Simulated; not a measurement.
Computed results, one entry a study.

Sc2NF2 MXene monolayer in a perpendicular field. The cell holds 5 atoms: 2 F, 2 Sc and 1 N. Cell: a = 3.173 Å, b = 3.173 Å, c = 22.842 Å, α = 90.0°, β = 90.0°, γ = 120.0°. Vacuum lies along c. The calculation used plane-wave DFT, PBE-D3(BJ), built-in PAW (set soft_1); PAW set soft_1 (and 1 further level or step), with cutoff 420 eV, 18×18×1 k-mesh, smearing width 0.02585 eV, 1 layers, stack Sc2NF2 MXene monolayer, PAW set soft 1 in one of its runs. The gap without field is none. The work function, upper face is 3.84 eV and the equivalent conductor thickness, atoms held is 4.97 Å. It took 4 runs, 81 s in all on 2 threads of Intel Xeon 6975P-C (Granite Rapids), shared host (the runs of this entry). The induced dipole equals that of a perfect conductor 4.97 Å thick, while the outer atoms lie 4.84 Å apart. There is no gap over 0.03 eV, with or without the field. The program's warnings: xc potential rough in thin density. The first relaxation ran with spin and lost its moment, and the later runs have none; other magnetic states were not tried. The MXene's terminations sit over the metal atoms of its far layer; the site over carbon or nitrogen, which some compounds prefer, was not run.

[Hosts, paths, dates, database ids (printed as entryN), source tags and the programs' standing remarks are cut or masked in the printed files.]

[Maps of the electrostatic potential energy from the program leave out the sawtooth potential of an applied field or a dipole correction, so their vacuum need not be flat; planar profiles and work functions include it.]
